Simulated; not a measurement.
# The perfect W wire along [110], 11 atoms a period

Wanted: the relaxed geometry and the bands of the W wire along [110], 11 atoms a period.

Method: DFT PBE, plane waves, PAW; relaxation of a wire's period, in the first sound run; inputs show where later runs differ.

## (1) Set-up

The cell holds 11 atoms: 11 W. Cell: a = 11.555 Å, b = 11.283 Å, c = 4.483 Å, α = 90.0°, β = 90.0°, γ = 90.0°. Vacuum lies along a and b. The structure's axis is c.

## (2) Relaxation of atoms and period

Band widths follow the bond lengths, so the wire is relaxed first. The atoms and the third cell vector are free; the box across stays fixed as vacuum. A Fermi-Dirac smearing is set since the result may be a metal. The pressure printed is a third of the stress's trace over the whole box, vacuum included; only the stress along the axis is relaxed.

File input.yaml:

```yaml
crystal:
  lattice:
    - [11.555, 0.0, 0.0]
    - [0.0, 11.283, 0.0]
    - [0.0, 0.0, 4.4830569927]
  atoms:
    - { symbol: W, position: [0.294244916, 0.698666755, 0.0] }
    - { symbol: W, position: [0.431414972, 0.500002526, 0.0] }
    - { symbol: W, position: [0.568585028, 0.698666755, 0.0] }
    - { symbol: W, position: [0.705755084, 0.500002526, 0.0] }
    - { symbol: W, position: [0.294244916, 0.500002526, 0.5] }
    - { symbol: W, position: [0.431414972, 0.301338297, 0.5] }
    - { symbol: W, position: [0.431414972, 0.698666755, 0.5] }
    - { symbol: W, position: [0.568585028, 0.500002526, 0.5] }
    - { symbol: W, position: [0.705755084, 0.301338297, 0.5] }
    - { symbol: W, position: [0.705755084, 0.698666755, 0.5] }
    - { symbol: W, position: [0.568585028, 0.301338297, 0.0] }
kpoints:
  mp_grid: { grid: [1, 1, 18] }
scf:
  occupations: { method: fermi_dirac, width: 0.05 }
hamiltonian:
  xc: pbe
relax:
  cell: { fix: [a, b, alpha, beta, gamma] }
  max_steps: 60
```

Run with:

```sh
dft run input.yaml --threads 8 --pin off --max-ram 16384MiB --backend cpu --events-out ev --progress --plain --runs-dir out
```

Numbers of over 12 decimals in the logs are rounded to 6 here.

Output:

```text
Engine: dft, aarch64-unknown-linux-gnu
Pseudopotentials: kind: paw
Pseudopotential: W, paw, valence charge 14, recommended cutoff 420 eV (normal), W.paw
Functional definition: PBE
  parameter kappa = 0.804
  parameter beta = 0.066725
  exchange = pbe_x(kappa = kappa, mu = beta*pi^2/3)
  correlation = pbe_c(beta = beta)
Crystal: 11 atoms, lattice volume = 584.479 Å³
Basis set: ecut = 420 eV, 11445 PW (Γ), exchange–correlation on 160×160×60 points (8 copies of the dense FFT grid, shifted against one another)
Bands: 93, of which v1, the nominal top of the filled ones, is band 77 counted from 1 (76 counted from 0)
Symmetry: 2 space group operations
Space group: Pm (ITA 6), of the structure as read, at distance tolerance 8.4e-5 Å
k-points: 10 of 18
Non-local potential: W, projectors of the file, l = 0: 3, l = 1: 2, l = 2: 2, l = 3: 1
PAW form: soft (Blöchl's): semilocal exchange-correlation on the pseudo side does not see the compensation charge
PAW one-centre angular grid: W, 590 points (default); XC on 64 Gauss nodes
Initial density: superposition of atomic densities (neutral atoms: chi_scale 0, normalization atom), corrected by the library's trained network
Initial wavefunctions: pseudopotential atomic-orbital guess
Functional: x = pbe(κ = 0.804, μ = 0.219515), c = pbe(β = 0.066725)
SCF iter   1: F=—  HF=-114207.098956 eV  |F-HF|=—  |Δ(HF+E_count)|=         —  Δρ=9.51e-3  dr2=2.96e0  ethr=1.77e-3  ⟨swp⟩=9.6  Hψ=4224  notcnv=0
preconditioner: auto → LDOS  [metal: Δε(μ)=0.045 eV  Ē_g=3.375 eV  σ=0.050 eV  W_gap=0.21  n_scr=104 (ndim 8)  ℏωp=12.5 eV  f_vac=0.485  D(μ)=14.18/eV (n_scr^D=94)  β→1.0]
SCF iter   2: F=—  HF=-114207.029388 eV  |F-HF|=—  |Δ(HF+E_count)|=   6.96e-2  Δρ=6.36e-3  dr2=9.42e-1  ethr=1.77e-3  ⟨swp⟩=3.2  Hψ=1406  notcnv=0  defer=1
SCF iter   3: F=—  HF=-114206.965237 eV  |F-HF|=—  |Δ(HF+E_count)|=   6.42e-2  Δρ=1.88e-3  dr2=1.04e-1  ethr=6.11e-4  ⟨swp⟩=2.2  Hψ=1411  notcnv=0  defer=1
SCF iter   4: F=—  HF=-114206.960100 eV  |F-HF|=—  |Δ(HF+E_count)|=   5.14e-3  Δρ=5.19e-4  dr2=7.94e-3  ethr=6.74e-5  ⟨swp⟩=2.0  Hψ=1273  notcnv=0  defer=1
SCF iter   5: F=—  HF=-114206.959823 eV  |F-HF|=—  |Δ(HF+E_count)|=   2.78e-4  Δρ=2.00e-4  dr2=6.78e-4  ethr=5.16e-6  ⟨swp⟩=2.0  Hψ=1262  notcnv=0  defer=1
SCF iter   6: F=—  HF=-114206.959836 eV  |F-HF|=—  |Δ(HF+E_count)|=   1.36e-5  Δρ=9.12e-5  dr2=1.65e-4  ethr=4.40e-7  ⟨swp⟩=2.3  Hψ=1285  notcnv=0  defer=1
SCF iter   7: F=—  HF=-114206.959838 eV  |F-HF|=—  |Δ(HF+E_count)|=   1.51e-6  Δρ=2.98e-5  dr2=1.45e-5  ethr=1.07e-7  ⟨swp⟩=2.0  Hψ=1269  notcnv=0  defer=1
SCF iter   8: F=—  HF=-114206.959425 eV  |F-HF|=—  |Δ(HF+E_count)|=   4.13e-4  Δρ=1.27e-5  dr2=2.06e-6  ethr=9.44e-9  ⟨swp⟩=2.5  Hψ=1289  notcnv=0  defer=1
SCF iter   9: F=—  HF=-114206.959425 eV  |F-HF|=—  |Δ(HF+E_count)|=   7.36e-7  Δρ=5.16e-6  dr2=3.17e-7  ethr=1.34e-9  ⟨swp⟩=2.6  Hψ=1282  notcnv=0  defer=1
SCF iter  10: F=-114206.959426 eV  HF=-114206.959426 eV  |F-HF|=3.52e-9  |Δ(HF+E_count)|=   1.34e-7  Δρ=1.67e-6  dr2=3.51e-8  ethr=6.49e-11  ⟨swp⟩=5.9  Hψ=3223  notcnv=0
SCF 1 converged in 10 iterations: F = -114206.959426 eV  dr2 = 3.51e-8
  greatest PAW one-centre occupation: 1.000 electrons in one spin orbital (limit 2), on the W atom at site 10 (counted from 0), in its partial waves of l = 0
relax step   1: F+E_penalty+E_count = -114206.95942555 eV  Δ(F+E_penalty+E_count) = +0.000e0 eV  max|allowed force component| = 2.995e0 eV/Å  Δτ_max = 0.0000 Å  P = -8.610 GPa  Ω = 584.479 Å³  fix = [a, b, alpha, beta, gamma]  reactions: a -7.744, b -7.953 GPa; gamma -0.212 GPa/rad  (10 SCF iters, dr2 threshold 1.00e-7 eV, accepted)
Crystal: 11 atoms, lattice volume = 567.447 Å³
Basis set: ecut = 420 eV, 11105 PW (Γ), exchange–correlation on 160×160×60 points (8 copies of the dense FFT grid, shifted against one another)
Initial density: handed on by an earlier stage of this run
Initial wavefunctions: those handed on with the density
SCF iter   1: F=—  HF=-114210.333558 eV  |F-HF|=—  |Δ(HF+E_count)|=         —  Δρ=1.84e-2  dr2=5.42e0  ethr=3.10e-3  ⟨swp⟩=11.6  Hψ=4742  notcnv=0  defer=1
preconditioner: auto → LDOS  [metal: Δε(μ)=0.009 eV  Ē_g=3.985 eV  σ=0.050 eV  W_gap=0.04  n_scr=100 (ndim 8)  ℏωp=12.7 eV  f_vac=0.517  D(μ)=10.86/eV (n_scr^D=62)  β→1.0]
SCF iter   2: F=—  HF=-114210.404499 eV  |F-HF|=—  |Δ(HF+E_count)|=   7.09e-2  Δρ=1.45e-2  dr2=6.89e0  ethr=3.10e-3  ⟨swp⟩=3.6  Hψ=1668  notcnv=0  defer=15
SCF iter   3: F=—  HF=-114209.780092 eV  |F-HF|=—  |Δ(HF+E_count)|=   6.24e-1  Δρ=2.68e-3  dr2=1.52e-1  ethr=3.10e-3  ⟨swp⟩=3.0  Hψ=1447  notcnv=0  defer=15
SCF iter   4: F=—  HF=-114209.770058 eV  |F-HF|=—  |Δ(HF+E_count)|=   1.00e-2  Δρ=1.12e-3  dr2=1.96e-2  ethr=9.84e-5  ⟨swp⟩=2.7  Hψ=1552  notcnv=0  defer=15
SCF iter   5: F=—  HF=-114209.768755 eV  |F-HF|=—  |Δ(HF+E_count)|=   1.30e-3  Δρ=4.43e-4  dr2=3.11e-3  ethr=1.27e-5  ⟨swp⟩=2.0  Hψ=1247  notcnv=0  defer=15
SCF iter   6: F=—  HF=-114209.768862 eV  |F-HF|=—  |Δ(HF+E_count)|=   1.08e-4  Δρ=1.81e-4  dr2=4.21e-4  ethr=2.02e-6  ⟨swp⟩=2.5  Hψ=1249  notcnv=0  defer=15
SCF iter   7: F=—  HF=-114209.768376 eV  |F-HF|=—  |Δ(HF+E_count)|=   4.86e-4  Δρ=7.04e-5  dr2=6.19e-5  ethr=2.73e-7  ⟨swp⟩=2.2  Hψ=1391  notcnv=0  defer=15
SCF iter   8: F=—  HF=-114209.768398 eV  |F-HF|=—  |Δ(HF+E_count)|=   2.20e-5  Δρ=3.11e-5  dr2=1.49e-5  ethr=4.02e-8  ⟨swp⟩=2.2  Hψ=1377  notcnv=0  defer=15
SCF iter   9: F=—  HF=-114209.768400 eV  |F-HF|=—  |Δ(HF+E_count)|=   1.89e-6  Δρ=9.86e-6  dr2=1.21e-6  ethr=9.65e-9  ⟨swp⟩=2.0  Hψ=1236  notcnv=0  defer=15
SCF iter  10: F=-114209.768400 eV  HF=-114209.768400 eV  |F-HF|=9.17e-8  |Δ(HF+E_count)|=   3.89e-7  Δρ=4.40e-6  dr2=2.39e-7  ethr=7.14e-10  ⟨swp⟩=5.3  Hψ=3142  notcnv=0
SCF 2 converged in 10 iterations: F = -114209.768400 eV  dr2 = 2.39e-7
relax step   2: F+E_penalty+E_count = -114209.76840026 eV  Δ(F+E_penalty+E_count) = -2.809e0 eV  max|allowed force component| = 7.618e-1 eV/Å  Δτ_max = 0.1949 Å  P = -0.589 GPa  Ω = 567.447 Å³  energy of the carried Pulay correction = +1.851e-3 eV  fix = [a, b, alpha, beta, gamma]  reactions: a -0.198, b -0.475 GPa; gamma +0.115 GPa/rad  (10 SCF iters, dr2 threshold 1.10e-6 eV, accepted)
Crystal: 11 atoms, lattice volume = 558.988 Å³
Basis set: ecut = 420 eV, 10933 PW (Γ), exchange–correlation on 160×160×60 points (8 copies of the dense FFT grid, shifted against one another)
iter 1 solved again at ethr=5.84e-4 eV; its pass at ethr=3.10e-3 eV (dr2=8.99e-1 eV) is discarded
SCF iter   1: F=—  HF=-114210.104989 eV  |F-HF|=—  |Δ(HF+E_count)|=         —  Δρ=1.20e-2  dr2=9.29e-1  ethr=5.84e-4  ⟨swp⟩=2.0  Hψ=5681  notcnv=0
[...]
relax step  37: F+E_penalty+E_count = -114211.55168789 eV  Δ(F+E_penalty+E_count) = -2.538e-4 eV  max|allowed force component| = 2.554e-2 eV/Å  Δτ_max = 0.0162 Å  P = -0.435 GPa  Ω = 569.940 Å³  energy of the carried Pulay correction = +1.577e-3 eV  fix = [a, b, alpha, beta, gamma]  reactions: a -0.005, b -1.310 GPa; gamma -0.005 GPa/rad  (9 SCF iters, dr2 threshold 7.25e-8 eV, accepted)
relax step  38: F+E_penalty+E_count = -114211.55186791 eV  Δ(F+E_penalty+E_count) = -1.800e-4 eV  max|allowed force component| = 2.044e-2 eV/Å  Δτ_max = 0.0198 Å  P = -0.428 GPa  Ω = 570.062 Å³  energy of the carried Pulay correction = +1.563e-3 eV  fix = [a, b, alpha, beta, gamma]  reactions: a +0.003, b -1.292 GPa; gamma +0.002 GPa/rad  (10 SCF iters, dr2 threshold 4.08e-8 eV, accepted)
relax step  39: F+E_penalty+E_count = -114211.55207339 eV  Δ(F+E_penalty+E_count) = -2.055e-4 eV  max|allowed force component| = 1.477e-2 eV/Å  Δτ_max = 0.0328 Å  P = -0.431 GPa  Ω = 570.216 Å³  energy of the carried Pulay correction = +1.546e-3 eV  fix = [a, b, alpha, beta, gamma]  reactions: a -0.005, b -1.275 GPa; gamma +0.005 GPa/rad  (11 SCF iters, dr2 threshold 2.61e-8 eV, accepted)
relax step  40: F+E_penalty+E_count = -114211.55213705 eV  Δ(F+E_penalty+E_count) = -6.366e-5 eV  max|allowed force component| = 9.399e-3 eV/Å  Δτ_max = 0.0152 Å  P = -0.423 GPa  Ω = 570.224 Å³  energy of the carried Pulay correction = +1.545e-3 eV  fix = [a, b, alpha, beta, gamma]  reactions: a -0.003, b -1.256 GPa; gamma +0.001 GPa/rad  (10 SCF iters, dr2 threshold 1.36e-8 eV, accepted)
relax step  41: F+E_penalty+E_count = -114211.55214022 eV  Δ(F+E_penalty+E_count) = -3.166e-6 eV  max|allowed force component| = 1.506e-2 eV/Å  Δτ_max = 0.0110 Å  P = -0.428 GPa  Ω = 570.201 Å³  energy of the carried Pulay correction = +1.548e-3 eV  fix = [a, b, alpha, beta, gamma]  reactions: a -0.011, b -1.269 GPa; gamma -0.004 GPa/rad  (13 SCF iters, accepted)
relax step  42: F+E_penalty+E_count = -114211.55216342 eV  Δ(F+E_penalty+E_count) = -2.320e-5 eV  max|allowed force component| = 3.004e-3 eV/Å  Δτ_max = 0.0044 Å  P = -0.425 GPa  Ω = 570.188 Å³  energy of the carried Pulay correction = +1.549e-3 eV  fix = [a, b, alpha, beta, gamma]  reactions: a -0.007, b -1.265 GPa; gamma -0.006 GPa/rad  (8 SCF iters, dr2 threshold 1.42e-8 eV, accepted)
Initial wavefunctions: pseudopotential atomic-orbital guess (no wavefunctions were taken with the density)
iter 1 solved again at ethr=1.74e-6 eV; its pass at ethr=3.10e-3 eV (dr2=2.68e-3 eV) is discarded
SCF iter   1: F=—  HF=-114211.551090 eV  |F-HF|=—  |Δ(HF+E_count)|=         —  Δρ=4.44e-5  dr2=1.60e-6  ethr=1.74e-6  ⟨swp⟩=4.3  Hψ=6852  notcnv=0
eigensolver tolerance schedule: the retry pair's looser diagonalisation over-reported the residual by 1679.79 of it (diagonalisation noise at 16.92 of the residual, at the tolerance the schedule requests for it); recorded, not acted on — ethr = c·dr2/N_el stays at c = 1.0e-1
preconditioner: auto → LDOS  [insulator: Δε(μ)=0.112 eV  Ē_g=3.921 eV  σ=0.050 eV  W_gap=0.50  n_scr=100 (ndim 8)  ℏωp=12.6 eV  f_vac=0.501  D(μ)=6.15/eV (n_scr^D=20)  ε∞_Penn≈11.4  β→1.0]
SCF iter   2: F=—  HF=-114211.550495 eV  |F-HF|=—  |Δ(HF+E_count)|=   5.95e-4  Δρ=6.40e-6  dr2=4.62e-7  ethr=1.04e-9  ⟨swp⟩=3.7  Hψ=2329  notcnv=0
SCF iter   3: F=—  HF=-114211.550495 eV  |F-HF|=—  |Δ(HF+E_count)|=   2.81e-8  Δρ=4.61e-6  dr2=5.96e-7  ethr=3.00e-10  ⟨swp⟩=2.2  Hψ=1743  notcnv=0
SCF iter   4: F=—  HF=-114211.550495 eV  |F-HF|=—  |Δ(HF+E_count)|=   6.65e-8  Δρ=1.94e-6  dr2=5.60e-8  ethr=3.00e-10  ⟨swp⟩=2.0  Hψ=1213  notcnv=0
SCF iter   5: F=—  HF=-114211.550495 eV  |F-HF|=—  |Δ(HF+E_count)|=   1.42e-8  Δρ=5.67e-7  dr2=5.36e-9  ethr=3.64e-11  ⟨swp⟩=2.7  Hψ=1721  notcnv=0
SCF iter   6: F=—  HF=-114211.550495 eV  |F-HF|=—  |Δ(HF+E_count)|=  8.59e-10  Δρ=1.62e-7  dr2=2.66e-10  ethr=3.48e-12  ⟨swp⟩=2.1  Hψ=1314  notcnv=0
SCF iter   7: F=-114211.550495 eV  HF=-114211.550495 eV  |F-HF|=4.37e-11  |Δ(HF+E_count)|=  1.46e-11  Δρ=7.21e-8  dr2=9.91e-11  ethr=1.00e-12  ⟨swp⟩=5.9  Hψ=3627  notcnv=0
SCF 43 converged in 7 iterations: F = -114211.550495 eV  dr2 = 9.91e-11
relax step  43: F+E_penalty+E_count = -114211.55049529 eV  Δ(F+E_penalty+E_count) = +1.668e-3 eV  max|allowed force component| = 2.919e-3 eV/Å  Δτ_max = 0.0000 Å  P = -0.423 GPa  Ω = 570.188 Å³  fix = [a, b, alpha, beta, gamma]  reactions: a -0.004, b -1.262 GPa; gamma -0.006 GPa/rad  stress off target by 2.71e-3 GPa on what of the cell is left free  SCF on the basis re-selected at this cell (its energy is not comparable with the rows above)  (7 SCF iters)
basis re-selected at this cell: Δ(F+E_penalty+E_count) = +1.668e-3 eV, ΔP = +0.002 GPa vs the last step (what re-selecting the basis moved, of the pressure what is left beyond the Pulay correction that the steps carried, after the strain that the cell walked since its last selection, with what the two solves' SCF thresholds leave and, on support functions, any second-order correction that the steps lacked; it is no m [...]
SCF converged after 7 iterations
Free energy (F): -114211.550495 eV
Harris-Foulkes:  -114211.550495 eV  (|F-HF|=4.37e-11)
Internal energy: -114211.496990 eV  (E = F + TS)
E sigma→0 (E₀):  -114211.523743 eV
Entropy (-TS):   -0.053505 eV (-4.864 meV/atom)
Fermi energy:    4.241903 eV
--- Per-component energies (eV) ---
  E_band       = -3655.863817
  E_kinetic    = 4925.395769
  E_local      = -52939.086557  (includes V_loc(G=0)·N_el)
  E_nonlocal   = 36.821497
  E_hartree    = 24147.198478
  E_xc         = -2912.113972
  E_vxc        = -2594.744419  (∫ρ·V_xc dr)
  E_paw        = -94192.461149  (= ΣΔE_a)
  E_vpaw       = -1378.647081  (= ΣTr[D̂ρ^β])
  E_aug_tail   = -0.000648  (compensation charges beyond the density's cutoff)
  E_ewald      = 6722.749593
  E_smearing   = -0.053505  (= −TS)
  E_closure    = -0.000000  (closes the sum)
  Σ components = -114211.550495   (vs F -114211.550495, Δ=0.00e0)
--- Forces (eV/Å), atoms counted from 1 ---
  atom   1  W     -0.00205150     0.00135375    -0.00000000
  atom   2  W      0.00017885    -0.00141950     0.00000000
  atom   3  W      0.00122613    -0.00054588     0.00000000
  atom   4  W     -0.00054557     0.00022180    -0.00000000
  atom   5  W      0.00131215     0.00078903     0.00000000
  atom   6  W      0.00017118    -0.00000740     0.00000000
  atom   7  W     -0.00291928     0.00038134    -0.00000000
  atom   8  W     -0.00048267     0.00070056    -0.00000000
  atom   9  W     -0.00018573     0.00040057    -0.00000000
  atom  10  W      0.00260156    -0.00239602     0.00000000
  atom  11  W      0.00069060     0.00053019     0.00000000
  max |Σ_I F_I| component: 8.44e-6 eV/Å
--- Stress (GPa, compression-positive) ---
       -0.004361       0.006051      -0.000000
        0.006051      -1.262112       0.000000
       -0.000000       0.000000      -0.002712
  P = ⅓ Tr σ = -0.4231 GPa (-4.231 kbar)
--- Relaxed structure (42 steps of the walk, 37 accepted, 1 SCFs on fresh bases) ---
  F+E_penalty+E_count = -114211.55049529 eV   max|allowed force component| = 2.919e-3 eV/Å   (the final SCF, on the basis selected at the relaxed cell)
  cell:  # Å, volume = 570.1880 Å³
    - [11.555, 0, 0]
    - [0, 11.283, 0]
    - [0, 0, 4.373443]
  atoms:
    - { symbol: W, position: [0.408914, 0.756617, 0] }
    - { symbol: W, position: [0.438095, 0.482824, 0.0] }
    - { symbol: W, position: [0.597649, 0.660367, 0] }
    - { symbol: W, position: [0.637736, 0.350516, 0.0] }
    - { symbol: W, position: [0.414413, 0.622326, 0.5] }
    - { symbol: W, position: [0.378006, 0.359245, 0.5] }
    - { symbol: W, position: [0.528084, 0.818659, 0.5] }
    - { symbol: W, position: [0.592751, 0.477987, 0.5] }
    - { symbol: W, position: [0.567314, 0.241670, 0.5] }
    - { symbol: W, position: [0.700568, 0.684845, 0.5] }
    - { symbol: W, position: [0.442225, 0.243635, 0] }
```

Run time: 5.4 min. Hardware: 8 threads of Arm Neoverse V2, shared host; peak memory 2.1 GiB; 42 min of CPU time.

The steps of the relaxation (22 of 43):

```tsv
step	energy less that of the first step (eV)	largest force component (eV/Å)	pressure (GPa)	volume (Å³)
1	0.0000	2.9950	-8.61	584.48
3	-3.0289	1.3067	0.29	558.99
5	-3.4586	1.2093	0.82	556.34
7	-3.6198	0.2294	-0.11	559.31
9	-3.7587	0.6053	-0.05	567.01
11	-3.9317	0.4639	-0.17	572.75
13	-3.8271	1.8096	0.26	584.53
15	-4.1813	0.4023	0.12	578.92
17	-4.3781	0.3204	-0.35	581.71
19	-4.3232	1.3187	-0.25	579.93
21	-4.4202	0.2123	-0.22	577.36
23	-4.4412	0.0715	-0.12	573.61
25	-4.4586	0.1379	-0.32	569.52
27	-4.4951	0.3636	-0.80	569.13
29	-4.5293	0.3090	0.13	571.71
31	-4.4699	1.0038	-0.09	571.64
33	-4.5857	0.1018	-0.46	569.95
35	-4.5914	0.0427	-0.44	569.47
37	-4.5923	0.0255	-0.43	569.94
39	-4.5926	0.0148	-0.43	570.22
41	-4.5927	0.0151	-0.43	570.20
43*	-4.5911	0.0029	-0.42	570.19
```

Relaxation steps marked * repeat the geometry before them on a plane-wave basis chosen anew for their cell, so energy and pressure can jump there. Other such steps can lie between the rows shown. Relaxation steps 6, 13, 19, 22, 31 were tried and not accepted.

The run keeps the 2 symmetry operations that it works with, so distortions that break them were not tested.

```tsv
cell as run	before	after	change
c (Å)	4.483	4.373	-2.4 %
```

The atoms that moved most (Å, along periodic axes as changes of fractional coordinates times the final cell, across vacuum about the mean position):

```tsv
atom	dx	dy	dz	length
W5	1.389	1.380	0.000	1.958
W4	-0.786	-1.687	0.000	1.861
W7	1.117	1.354	0.000	1.755
W9	-1.600	-0.673	0.000	1.736
W11	-1.460	-0.651	0.000	1.599
W1	1.325	0.654	0.000	1.478
W6	-0.617	0.653	0.000	0.899
W3	0.336	-0.432	0.000	0.547
```

This step gave:

```yaml
energy_at_zero_smearing: -114211.5237 eV
cell_length_along_the_wire: 4.373 Å
```

The cell's length comes to 4.373 Å with spin left out. 7 contacts a cell pass between under 1.1 and over 1.27 times the sum of covalent radii, so the wire has rearranged from the shape that names it.

(Part 1 of 4 ends here.)

[Logs are printed without paths, hosts, clocks, repeated set-up lines and the standing remarks that a program may print on its own settings, such as how far it seeks lower states.]

[Hosts, paths, dates, database ids (printed as entryN), source tags and the programs' standing remarks are cut or masked in the printed files.]
